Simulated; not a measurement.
# CrTe2 monolayer (2H): vibrational entropy S against temperature, fitted and tested on a withheld row

System: CrTe2 monolayer (2H), 1 Cr and 2 Te in the cell. Cell as run: a = 3.414, b = 3.414, c = 31.000 Å, angles 90.0, 90.0, 120.0°, 3 atoms. From the study “Lattice dynamics of CrTe2 monolayer (2H)”.

Method: DFT PBEsol, scalar-relativistic, plane waves, PAW; PAW set soft_1. Settings shared by all rows: cutoff 420 eV, 12×12×1 k-mesh, 6×6×1 q-mesh, fixed occupations, PAW set soft 1. Values taken over the cell's volume include its vacuum. The program's warnings: metallic iterate, phonon interpolation lacks quadrupole term and symmetry narrowed by fft grid. Without the field, the optical modes at Γ span 108 to 346 cm⁻¹. The phonon runs are without spin polarisation, although Cr often carries a moment. In a sheet or slab the interpolated bending branch near Γ is rough, since the rotational sum rule isn't imposed. Spin-orbit coupling is left out, which can matter for the heavy elements here. The starting cell was built on a prototype and not taken from a measurement. These are harmonic frequencies at zero temperature: anharmonic shifts, linewidths and thermal expansion are left out.

Harmonic thermodynamic functions per atom, from the density of states. Interpolated from a 6×6×1 q mesh.

Computed values, one withheld:

| temperature (K) | vibrational entropy S (J/mol-atom/K) |
| --- | --- |
| 0 | 0.00 |
| 100 | 12.78 |
| 200 | 25.88 |
| 300 | 35.00 |
| 400 | 41.81 |
| 500 | 47.20 |
| 600 | 51.65 |
| 700 | 55.43 |
| 800 | 58.72 |
| 900 | 61.63 |
| 1000 | ? |

Q: Fit the rows given and predict the vibrational entropy S at temperature = 1000 K.

**Law.** At high temperature the harmonic entropy is S = 3R [ln(T/θ₀) + 1] + b/T², with kθ₀ the geometric mean of ħω, so S − 3R ln T is a straight line in 1/T² (3R = 24.943 J/(mol K), T in K). Only rows from 300 K up are used. In symbols, S − 3R ln T = c0 + c1 (10⁴/T²), with vibrational entropy S in J/mol-atom/K.

**Fit.** Least squares on 7 rows: the means are 0.0413953 for 10⁴/T² and -107.81 for S − 3R ln T; the sums about the means are Sxx = 0.00744136 and Sxy = 0.0581946. So c1 = Sxy/Sxx = 7.8204 and c0 = -107.81 − c1 × 0.0413953 = -108.134.

| temperature (K) | 10⁴/T² | S − 3R ln T | computed | fit | computed − fit |
| --- | --- | --- | --- | --- | --- |
| 300 | 0.11111 | -107.2717 | 35.00 | 35.007 | -0.007 |
| 400 | 0.0625 | -107.6375 | 41.81 | 41.802 | 0.008 |
| 500 | 0.04 | -107.8135 | 47.20 | 47.192 | 0.008 |
| 600 | 0.027778 | -107.9112 | 51.65 | 51.644 | 0.006 |
| 700 | 0.020408 | -107.9762 | 55.43 | 55.432 | -0.002 |
| 800 | 0.015625 | -108.0169 | 58.72 | 58.725 | -0.005 |
| 900 | 0.012346 | -108.0449 | 61.63 | 61.637 | -0.007 |

The intercept is 3R (1 − ln θ₀), so θ₀ = exp(1 − c0/3R) = 208 K, or 144 cm⁻¹.

**Prediction.** At temperature = 1000 K, 10⁴/T² = 0.01, the fit gives S − 3R ln T = -108.0558, so the law predicts 64.247 J/mol-atom/K. The computed value is 64.24 J/mol-atom/K, within one unit of its last digit of the prediction. The row lies beyond the fitted rows, so this is an extrapolation.

Cost of the run (DFPT phonons, PBEsol, CrTe2, 3 atoms, k-mesh 12×12×1, cutoff 420 eV, q-mesh 6×6×1): 11 min of wall time on 8 threads of Arm Neoverse V1, shared host.

[Hosts, paths, dates, database ids (printed as entryN), source tags and the programs' standing remarks are cut or masked in the printed files.]
